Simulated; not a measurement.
## Pt-Pd stack of (111) layers: electron–phonon coupling and resistivity

The plan: relax Pt-Pd stack of (111) layers, check its phonons, and, if the lattice is stable, compute its Eliashberg function and ρ(T).

Calculated with an electronic-structure code; DFT PBEsol, scalar-relativistic, plane waves, PAW; PAW set soft_1.

## (1) The starting structure

The cell holds 2 atoms: 1 Pt and 1 Pd. Cell: a = 2.751 Å, b = 2.751 Å, c = 13.246 Å, α = 90.0°, β = 90.0°, γ = 120.0°. Vacuum lies along c.

## (2) Relaxation

The structure is brought to rest under this functional.

Contents of input.yaml:

```yaml
crystal:
  lattice:
    - [2.75065, 0.0, 0.0]
    - [-1.37532, 2.38213, 0.0]
    - [0.0, 0.0, 13.24589]
  atoms:
    - { symbol: Pt, position: [0.0, 0.0, 0.41522306] }
    - { symbol: Pd, position: [0.33333333, 0.66666667, 0.58477694] }
  periodic: [true, true, false]
kpoints:
  mp_grid: { grid: [12, 12, 1] }
hamiltonian:
  xc: pbesol
  pseudopotentials: { kind: paw, paw: { folder: soft_1 }, xc_functional: pbe }
scf:
  occupations: { method: gaussian, width: 0.1 }
output:
  forces: true
  stress: true
  eigenvalues: true
  write_density: true
  write_potential: true
  elf: true
  volumetric_format: npy
relax:
  adjacent_minimum: "off"
  f_tol: 0.005
  max_steps: 80
  cell: { stress_2d_tol: 0.02 }
```

Command:

```console
> dft run input.yaml --threads 4 --pin off --max-ram 20480MiB --backend cpu --events-out ev --progress --plain --runs-dir out
```

Numbers of over 12 decimals in the logs are rounded to 6 here.

The log of the run:

```text
Warning: crystal.periodic: the lattice vector that does not repeat stood 0.000° off the slab's normal, 13.246 Å along it as the deck builds it. The run solves the slab on a vector along the normal, 28.292 Å long, with every atom where it was (on the deck's vector they left 11.00 Å outside them, and the widest stretch free of ions among them is 2.25 Å). A fractional position that the run reports is one of the run's ce [...]
crystal.periodic: the lattice vector that does not repeat stood 0.000° off the slab's normal, 13.246 Å along it as the deck builds it. The run solves the slab on a vector along the normal, 28.292 Å long, with every atom where it was (on the deck's vector they left 11.00 Å outside them, and the widest stretch free of ions among them is 2.25 Å). A fractional position that the run reports is one of the run's cell, which [...]
Engine: dft, aarch64-unknown-linux-gnu
Pseudopotentials: kind: paw
Pseudopotential: Pt, paw, valence charge 18, recommended cutoff 420 eV (normal), soft_1/Pt.paw
Pseudopotential: Pd, paw, valence charge 18, recommended cutoff 420 eV (normal), soft_1/Pd.paw
Functional definition: PBEsol
  exchange = pbesol_x
  correlation = pbesol_c
Crystal: 2 atoms, lattice volume = 185.379 Å³
Basis set: ecut = 420 eV, 3641 PW (Γ), exchange–correlation on 40×40×384 points (8 copies of the dense FFT grid, shifted against one another)
Bands: 22, of which v1, the nominal top of the filled ones, is band 18 counted from 1 (17 counted from 0)
Symmetry: 6 space group operations
Space group: P3m1 (ITA 156), of the structure as read, at distance tolerance 5.7e-5 Å
k-points: 19 of 144 (time reversal used)
Non-local potential: Pt, projectors of the file, l = 0: 3, l = 1: 2, l = 2: 2, l = 3: 1
Non-local potential: Pd, projectors of the file, l = 0: 2, l = 1: 2, l = 2: 2, l = 3: 1
PAW form: soft (Blöchl's): semilocal exchange-correlation on the pseudo side does not see the compensation charge
PAW frozen core: Pt, regenerated for the run's functional, and the local potential with it (the file was generated under x = pbe(κ = 0.804, μ = 0.219515), c = pbe(β = 0.066725))
PAW frozen core: Pd, regenerated for the run's functional, and the local potential with it (the file was generated under x = pbe(κ = 0.804, μ = 0.219515), c = pbe(β = 0.066725))
PAW one-centre angular grid: Pt, 590 points (default); XC on 64 Gauss nodes
PAW one-centre angular grid: Pd, 590 points (default); XC on 64 Gauss nodes
Initial density: superposition of atomic densities (neutral atoms: chi_scale 0, normalization atom)
Initial wavefunctions: pseudopotential atomic-orbital guess
Functional: x = pbesol(κ = 0.804, μ = 0.123457), c = pbesol(β = 0.046)
SCF iter   1: F=—  HF=-19293.472269 eV  |F-HF|=—  |Δ(HF+E_count)|=         —  Δρ=8.55e-2  dr2=4.40e1  ethr=3.10e-3  ⟨swp⟩=12.8  Hψ=3289  notcnv=0
preconditioner: auto → LDOS  [metal: Δε(μ)=0.032 eV  Ē_g=6.716 eV  σ=0.100 eV  W_gap=0.18  n_scr=18 (ndim 8)  ℏωp=12.2 eV  f_vac=0.778  D(μ)=4.43/eV (n_scr^D=18)  β→1.0]
SCF iter   2: F=—  HF=-19292.908291 eV  |F-HF|=—  |Δ(HF+E_count)|=   5.64e-1  Δρ=7.07e-2  dr2=8.50e0  ethr=3.10e-3  ⟨swp⟩=4.7  Hψ=1425  notcnv=0  defer=1
SCF iter   3: F=—  HF=-19290.811622 eV  |F-HF|=—  |Δ(HF+E_count)|=    2.10e0  Δρ=1.97e-2  dr2=1.53e0  ethr=3.10e-3  ⟨swp⟩=3.6  Hψ=1289  notcnv=0  defer=1
SCF iter   4: F=—  HF=-19290.797508 eV  |F-HF|=—  |Δ(HF+E_count)|=   1.41e-2  Δρ=1.04e-2  dr2=1.69e0  ethr=3.10e-3  ⟨swp⟩=3.3  Hψ=954  notcnv=0
SCF iter   5: F=—  HF=-19290.696608 eV  |F-HF|=—  |Δ(HF+E_count)|=   1.01e-1  Δρ=5.07e-3  dr2=2.67e-1  ethr=3.10e-3  ⟨swp⟩=2.8  Hψ=677  notcnv=0
SCF iter   6: F=—  HF=-19290.710698 eV  |F-HF|=—  |Δ(HF+E_count)|=   1.41e-2  Δρ=2.56e-3  dr2=5.50e-2  ethr=7.42e-4  ⟨swp⟩=3.4  Hψ=917  notcnv=0
SCF iter   7: F=—  HF=-19290.702222 eV  |F-HF|=—  |Δ(HF+E_count)|=   8.48e-3  Δρ=6.35e-4  dr2=1.49e-3  ethr=1.53e-4  ⟨swp⟩=2.7  Hψ=828  notcnv=0
SCF iter   8: F=—  HF=-19290.701970 eV  |F-HF|=—  |Δ(HF+E_count)|=   2.52e-4  Δρ=2.08e-4  dr2=1.53e-4  ethr=4.14e-6  ⟨swp⟩=4.0  Hψ=1037  notcnv=0
SCF iter   9: F=—  HF=-19290.701981 eV  |F-HF|=—  |Δ(HF+E_count)|=   1.05e-5  Δρ=6.01e-5  dr2=8.87e-6  ethr=4.24e-7  ⟨swp⟩=2.9  Hψ=830  notcnv=0
SCF iter  10: F=—  HF=-19290.702091 eV  |F-HF|=—  |Δ(HF+E_count)|=   1.10e-4  Δρ=1.53e-5  dr2=9.59e-7  ethr=2.46e-8  ⟨swp⟩=3.4  Hψ=906  notcnv=0
SCF iter  11: F=-19290.702092 eV  HF=-19290.702092 eV  |F-HF|=1.15e-7  |Δ(HF+E_count)|=   1.28e-6  Δρ=4.18e-6  dr2=3.38e-8  ethr=2.78e-10  ⟨swp⟩=22.2  Hψ=5688  notcnv=0
SCF 1 converged in 11 iterations: F = -19290.702092 eV  dr2 = 3.38e-8
  greatest PAW one-centre occupation: 1.000 electrons in one spin orbital (limit 2), on the Pt atom at site 0 (counted from 0), in its partial waves of l = 0
relax step   1: F+E_penalty+E_count = -19290.70209239 eV  Δ(F+E_penalty+E_count) = +0.000e0 eV  max|allowed force component| = 7.451e-2 eV/Å  Δτ_max = 0.0000 Å  P = -8.292 N/m  Ω = 185.379 Å³  fix = [c, alpha, beta]  reactions: c -0.000 N/m  (11 SCF iters, dr2 threshold 1.00e-7 eV, accepted)
Crystal: 2 atoms, lattice volume = 167.979 Å³
Basis set: ecut = 420 eV, 3365 PW (Γ), exchange–correlation on 40×40×384 points (8 copies of the dense FFT grid, shifted against one another)
Initial density: handed on by an earlier stage of this run
Initial wavefunctions: those handed on with the density
iter 1 solved again at ethr=9.08e-4 eV; its pass at ethr=3.10e-3 eV (dr2=3.27e-1 eV) is discarded
SCF iter   1: F=—  HF=-19290.827100 eV  |F-HF|=—  |Δ(HF+E_count)|=         —  Δρ=8.45e-3  dr2=3.31e-1  ethr=9.08e-4  ⟨swp⟩=1.7  Hψ=3561  notcnv=0
preconditioner: auto → LDOS  [metal: Δε(μ)=0.025 eV  Ē_g=7.622 eV  σ=0.100 eV  W_gap=0.14  n_scr=18 (ndim 8)  ℏωp=12.8 eV  f_vac=0.774  D(μ)=4.80/eV (n_scr^D=20)  β→1.0]
SCF iter   2: F=—  HF=-19290.815281 eV  |F-HF|=—  |Δ(HF+E_count)|=   1.18e-2  Δρ=4.12e-3  dr2=1.38e-1  ethr=9.08e-4  ⟨swp⟩=3.2  Hψ=670  notcnv=0
SCF iter   3: F=—  HF=-19290.813485 eV  |F-HF|=—  |Δ(HF+E_count)|=   1.80e-3  Δρ=3.61e-3  dr2=6.85e-2  ethr=3.84e-4  ⟨swp⟩=3.1  Hψ=811  notcnv=0
SCF iter   4: F=—  HF=-19290.808744 eV  |F-HF|=—  |Δ(HF+E_count)|=   4.74e-3  Δρ=1.42e-3  dr2=1.69e-2  ethr=1.90e-4  ⟨swp⟩=2.9  Hψ=844  notcnv=0
SCF iter   5: F=—  HF=-19290.807581 eV  |F-HF|=—  |Δ(HF+E_count)|=   1.16e-3  Δρ=5.25e-4  dr2=1.08e-3  ethr=4.69e-5  ⟨swp⟩=3.2  Hψ=857  notcnv=0
SCF iter   6: F=—  HF=-19290.807560 eV  |F-HF|=—  |Δ(HF+E_count)|=   2.07e-5  Δρ=1.09e-4  dr2=3.14e-5  ethr=3.00e-6  ⟨swp⟩=3.6  Hψ=947  notcnv=0
[...]
SCF iter   7: F=—  HF=-19290.831151 eV  |F-HF|=—  |Δ(HF+E_count)|=   2.92e-6  Δρ=1.19e-5  dr2=4.15e-7  ethr=7.11e-8  ⟨swp⟩=3.3  Hψ=883  notcnv=0
SCF iter   8: F=-19290.831152 eV  HF=-19290.831152 eV  |F-HF|=3.42e-8  |Δ(HF+E_count)|=   6.80e-7  Δρ=9.49e-6  dr2=1.36e-7  ethr=5.56e-10  ⟨swp⟩=23.6  Hψ=5324  notcnv=0
SCF 3 converged in 8 iterations: F = -19290.831152 eV  dr2 = 1.36e-7
relax step   3: F+E_penalty+E_count = -19290.83115158 eV  Δ(F+E_penalty+E_count) = -2.348e-2 eV  max|allowed force component| = 1.942e-1 eV/Å  Δτ_max = 0.0184 Å  P = -1.422 N/m  Ω = 173.780 Å³  energy of the carried Pulay correction = +6.768e-4 eV  fix = [c, alpha, beta]  reactions: c -0.000 N/m  (8 SCF iters, dr2 threshold 2.00e-7 eV, accepted)
[...]
relax step   4: F+E_penalty+E_count = -19290.83548205 eV  Δ(F+E_penalty+E_count) = -4.330e-3 eV  max|allowed force component| = 5.814e-3 eV/Å  Δτ_max = 0.0127 Å  P = -0.123 N/m  Ω = 172.804 Å³  energy of the carried Pulay correction = +7.357e-4 eV  fix = [c, alpha, beta]  reactions: c -0.000 N/m  (9 SCF iters, dr2 threshold 2.00e-7 eV, accepted)
[...]
relax step   5: F+E_penalty+E_count = -19290.83550628 eV  Δ(F+E_penalty+E_count) = -2.423e-5 eV  max|allowed force component| = 1.848e-4 eV/Å  Δτ_max = 0.0002 Å  P = -0.005 N/m  Ω = 172.689 Å³  energy of the carried Pulay correction = +7.427e-4 eV  fix = [c, alpha, beta]  reactions: c -0.000 N/m  (6 SCF iters, dr2 threshold 2.54e-8 eV, accepted)
Basis set: ecut = 420 eV, 3461 PW (Γ), exchange–correlation on 36×36×384 points (8 copies of the dense FFT grid, shifted against one another)
Initial wavefunctions: pseudopotential atomic-orbital guess (no wavefunctions were taken with the density)
iter 1 solved again at ethr=1.56e-6 eV; its pass at ethr=3.10e-3 eV (dr2=5.62e-4 eV) is discarded
SCF iter   1: F=—  HF=-19290.834415 eV  |F-HF|=—  |Δ(HF+E_count)|=         —  Δρ=8.82e-5  dr2=2.49e-6  ethr=1.56e-6  ⟨swp⟩=5.3  Hψ=5288  notcnv=0
eigensolver tolerance schedule: the retry pair's looser diagonalisation over-reported the residual by 224.73 of it (diagonalisation noise at 0.13 of the residual, at the tolerance the schedule requests for it); recorded, not acted on — ethr = c·dr2/N_el stays at c = 1.0e-1
preconditioner: auto → LDOS  [metal: Δε(μ)=0.038 eV  Ē_g=7.462 eV  σ=0.100 eV  W_gap=0.21  n_scr=18 (ndim 8)  ℏωp=12.6 eV  f_vac=0.774  D(μ)=5.22/eV (n_scr^D=20)  β→1.0]
SCF iter   2: F=—  HF=-19290.834411 eV  |F-HF|=—  |Δ(HF+E_count)|=   3.62e-6  Δρ=3.31e-5  dr2=1.38e-6  ethr=6.92e-9  ⟨swp⟩=4.5  Hψ=1303  notcnv=0
SCF iter   3: F=—  HF=-19290.834411 eV  |F-HF|=—  |Δ(HF+E_count)|=   3.07e-7  Δρ=1.10e-5  dr2=3.38e-7  ethr=3.84e-9  ⟨swp⟩=3.1  Hψ=945  notcnv=0
SCF iter   4: F=—  HF=-19290.834411 eV  |F-HF|=—  |Δ(HF+E_count)|=   2.79e-8  Δρ=3.22e-6  dr2=2.13e-8  ethr=9.39e-10  ⟨swp⟩=2.9  Hψ=859  notcnv=0
SCF iter   5: F=—  HF=-19290.834411 eV  |F-HF|=—  |Δ(HF+E_count)|=   8.29e-9  Δρ=9.17e-7  dr2=8.89e-9  ethr=5.92e-11  ⟨swp⟩=3.5  Hψ=931  notcnv=0
SCF iter   6: F=—  HF=-19290.834411 eV  |F-HF|=—  |Δ(HF+E_count)|=   4.21e-9  Δρ=4.00e-7  dr2=3.60e-9  ethr=2.47e-11  ⟨swp⟩=2.5  Hψ=723  notcnv=0
SCF iter   7: F=—  HF=-19290.834411 eV  |F-HF|=—  |Δ(HF+E_count)|=   1.46e-9  Δρ=2.96e-7  dr2=6.01e-10  ethr=1.00e-11  ⟨swp⟩=1.9  Hψ=585  notcnv=0
SCF iter   8: F=—  HF=-19290.834411 eV  |F-HF|=—  |Δ(HF+E_count)|=   1.34e-9  Δρ=1.86e-7  dr2=8.49e-11  ethr=1.67e-12  ⟨swp⟩=3.1  Hψ=752  notcnv=0
SCF iter   9: F=—  HF=-19290.834411 eV  |F-HF|=—  |Δ(HF+E_count)|=    0.00e0  Δρ=5.15e-8  dr2=4.97e-12  ethr=1.00e-12  ⟨swp⟩=1.4  Hψ=478  notcnv=0
SCF iter  10: F=—  HF=-19290.834411 eV  |F-HF|=—  |Δ(HF+E_count)|=  1.16e-10  Δρ=3.38e-8  dr2=3.17e-12  ethr=1.00e-12  ⟨swp⟩=13.9  Hψ=3242  notcnv=0
SCF iter  11: F=-19290.834411 eV  HF=-19290.834411 eV  |F-HF|=1.20e-10  |Δ(HF+E_count)|=  7.28e-12  Δρ=9.76e-9  dr2=1.50e-13  ethr=1.00e-12  ⟨swp⟩=8.0  Hψ=2223  notcnv=0
SCF 6 converged in 11 iterations: F = -19290.834411 eV  dr2 = 1.50e-13
relax step   6: F+E_penalty+E_count = -19290.83441100 eV  Δ(F+E_penalty+E_count) = +1.095e-3 eV  max|allowed force component| = 4.153e-4 eV/Å  Δτ_max = 0.0000 Å  P = +0.020 N/m  Ω = 172.689 Å³  fix = [c, alpha, beta]  reactions: c +0.000 N/m  stress off target by 1.99e-2 N/m on what of the cell is left free  SCF on the basis re-selected at this cell (its energy is not comparable with the rows above)  (11 SCF iters)
basis re-selected at this cell: Δ(F+E_penalty+E_count) = +1.095e-3 eV, ΔP = +0.025 N/m vs the last step (what re-selecting the basis moved, of the pressure what is left beyond the Pulay correction that the steps carried, after the strain that the cell walked since its last selection, with what the two solves' SCF thresholds leave and, on support functions, any second-order correction that the steps lacked; it is no measure of the basis error at this ecutwfc). The dense FFT grid was sized anew with the basis: this SCF ran on 18×18×192 points, the steps before it on 20×20×192, so part of this shift can come from that change (see relax.cell in the input reference). [rest of the remark cut]
WARN: The input density's exchange-correlation potential varies sharply where the density is thin. Do not read a vacuum level from v_tot or v_xc, or from such a field of the output density. On a cell that repeats whose density bears no net charge and no dipole along the vacuum's axis use v_es (v_loc + v_h of the components); under efield.dipole_correction with no amplitude use v_es + v_field, which holds any external [...]
SCF converged after 11 iterations
Free energy (F): -19290.834411 eV
Harris-Foulkes:  -19290.834411 eV  (|F-HF|=1.20e-10)
Internal energy: -19290.808324 eV  (E = F + TS)
E sigma→0 (E₀):  -19290.821368 eV
Entropy (-TS):   -0.026087 eV (-13.043 meV/atom)
Fermi energy:    -5.507690 eV
--- Per-component energies (eV) ---
  E_band       = -1229.910374
  E_kinetic    = 1045.696778
  E_local      = -111980.482454  (includes V_loc(G=0)·N_el)
  E_nonlocal   = 580.651041
  E_hartree    = 55158.113147
  E_xc         = -367.489088
  E_vxc        = -443.973785  (∫ρ·V_xc dr)
  E_paw        = -13091.801072  (= ΣΔE_a)
  E_vpaw       = -748.029501  (= ΣTr[D̂ρ^β])
  E_aug_tail   = 0.001304  (compensation charges beyond the density's cutoff)
  E_ewald      = 49363.912462
  E_core_change = 0.589556  (= ΣΔE_core)
  E_smearing   = -0.026087  (= −TS)
  E_closure    = 0.000000  (closes the sum)
  Σ components = -19290.834411   (vs F -19290.834411, Δ=0.00e0)
--- Forces (eV/Å), atoms counted from 1 ---
  atom   1  Pt    -0.00000000    -0.00000000    -0.00041524
  atom   2  Pd     0.00000000     0.00000000     0.00041537
  max |Σ_I F_I| component: 1.28e-7 eV/Å
--- 2D stress c σ (N/m, compression-positive) ---
        0.019872      -0.000000      -0.000000
       -0.000000       0.019872       0.000000
       -0.000000       0.000000       0.000000
  P = ½ c Tr σ = 0.0199 N/m
--- Band table (eV; the first three rows and the last of 19) ---
  k-point 0: bands = [... 14 lower, -8.2404, -6.8002, -6.3400, -6.3400, -5.4868, -5.4868, -4.6084, -0.3485]
  k-point 1: bands = [... 14 lower, -8.0759, -7.1725, -6.4131, -6.3620, -5.8523, -5.4991, -3.6805, -0.1535]
  k-point 2: bands = [... 14 lower, -7.7461, -7.6161, -6.9887, -6.5780, -5.5422, -5.3602, -2.3327, 0.4236]
  k-point 18: bands = [... 14 lower, -8.1969, -6.9846, -6.0817, -5.8733, 0.7448, 2.2680, 2.4366, 3.2607]
--- Relaxed structure (5 steps of the walk, 5 accepted, 1 SCFs on fresh bases) ---
  F+E_penalty+E_count = -19290.83441100 eV   max|allowed force component| = 4.153e-4 eV/Å   (the final SCF, on the basis selected at the relaxed cell)
  cell:  # Å, volume = 172.6891 Å³
    - [2.654831, -2.786193175887993e-6, 0]
    - [-1.327413, 2.299153, 0]
    - [0, 0, 28.291784]
  atoms:
    - { symbol: Pt, position: [-1.9026001851060028e-17, -1.566855794564788e-18, 0.193031] }
    - { symbol: Pd, position: [0.333333, 0.666667, 0.275158] }
```

It took 18 s on 4 threads of Arm Neoverse V1, shared host; peak memory 0.54 GiB.

Relaxation path:

```
step  energy less that of the first step (eV)  largest force component (eV/Å)  volume (Å³)
   1                                   0.0000                          0.0745       185.38
   2                                  -0.1056                          0.2399       167.98
   3                                  -0.1291                          0.1942       173.78
   4                                  -0.1334                          0.0058       172.80
   5                                  -0.1334                          0.0002       172.69
  6*                                  -0.1323                          0.0004       172.69
```

Relaxation steps marked * repeat the geometry before them on a plane-wave basis chosen anew for their cell, so energy and pressure can jump there.

Forces are held to the 6 operations that the run works with; a distortion that breaks them can't arise in this run.

```
cell as run  before  after  change
      a (Å)   2.751  2.655  -3.5 %
      b (Å)   2.751  2.655  -3.5 %
```

The atoms that moved most (Å, along periodic axes as changes of fractional coordinates times the final cell, across vacuum about the mean position):

```csv
atom,dx,dy,dz,length
Pt1,0.000,0.000,-0.039,0.039
Pd2,0.000,0.000,0.039,0.039
```

Final coordinates:

```cif
data_structure
_symmetry_space_group_name_H-M 'P 1'
_symmetry_Int_Tables_number 1
_cell_length_a 2.6548
_cell_length_b 2.6548
_cell_length_c 28.2918
_cell_angle_alpha 90.000
_cell_angle_beta 90.000
_cell_angle_gamma 120.000
_cell_volume 172.69
loop_
_atom_site_label
_atom_site_type_symbol
_atom_site_fract_x
_atom_site_fract_y
_atom_site_fract_z
_atom_site_occupancy
Pt1 Pt 0.00000 0.00000 0.19303 1
Pd2 Pd 0.33333 0.66667 0.27516 1
```

Numbers from this step:

```yaml
metallic_on_mesh: yes
gap_on_the_k_mesh: 0 eV
```

Electrostatic potential energy in the ca plane at fractional y = 0.667, with atoms of Pd within 0.2 Å of it. With pseudopotentials it is smooth inside the atoms' cores, unlike the true potential.

Ten even steps from '0' (-47 eV) to '9' (0 eV), each cell a mean:
```
99999999999986213789888899999999999999999999
99999999999986213789888899999999999999999999
99999999999997546888644789999999999999999999
99999999999998778886100379999999999999999999
99999999999999888984000169999999999999999999
99999999999999888984000169999999999999999999
99999999999998778886100379999999999999999999
99999999999997546888534789999999999999999999
```
Columns run along c (16.0 Å, from fractional 0.00 to 0.57 of the cell; values clipped at the 3rd and 97th percentile), rows up along a (2.7 Å). Atoms in or near the plane, at fractional coordinates: Pd at (0.28, 0.33).

ELF in the ca plane at fractional y = 0.667, with atoms of Pd within 0.2 Å of it. It is the smooth field of the valence electrons, not physical close to the nuclei.

Ten even steps from '0' (0.00) to '9' (0.43), each cell a mean:
```
00000000012467999654455543210000000000000000
00000000012467999654455543210000000000000000
00000000012467887544688643210000000000000000
00000000002356665547989953110000000000000000
00000000001345665548856962110000000000000000
00000000001345665548856962110000000000000000
00000000002356665547989953110000000000000000
00000000012467887544788743210000000000000000
```
Columns run along c (16.0 Å, from fractional 0.00 to 0.57 of the cell), rows up along a (2.7 Å). Atoms in or near the plane, at fractional coordinates: Pd at (0.28, 0.33).

Valence density in the ca plane at fractional y = 0.667, with atoms of Pd within 0.2 Å of it. It is the smooth field of the valence electrons, not physical close to the nuclei.

Ten steps, logarithmic in the rise over the least value, from '0' (0 e/Å³) to '9' (14 e/Å³), each cell a mean:
```
00000000000124565322232210000000000000000000
00000000000123565322232210000000000000000000
00000000000013444322455310000000000000000000
00000000000012333224788521000000000000000000
00000000000012222225899731000000000000000000
00000000000012222225899731000000000000000000
00000000000012333224788631000000000000000000
00000000000013444323455320000000000000000000
```
Columns run along c (16.0 Å, from fractional 0.00 to 0.57 of the cell), rows up along a (2.7 Å). Atoms in or near the plane, at fractional coordinates: Pd at (0.28, 0.33).

The relaxation ends with a largest force component of 4.2e-4 eV/Å.

(Part 1 of 4 ends here.)

[Logs are printed without paths, hosts, clocks, repeated set-up lines and the standing remarks that a program may print on its own settings, such as how far it seeks lower states.]

[Hosts, paths, dates, database ids (printed as entryN), source tags and the programs' standing remarks are cut or masked in the printed files.]
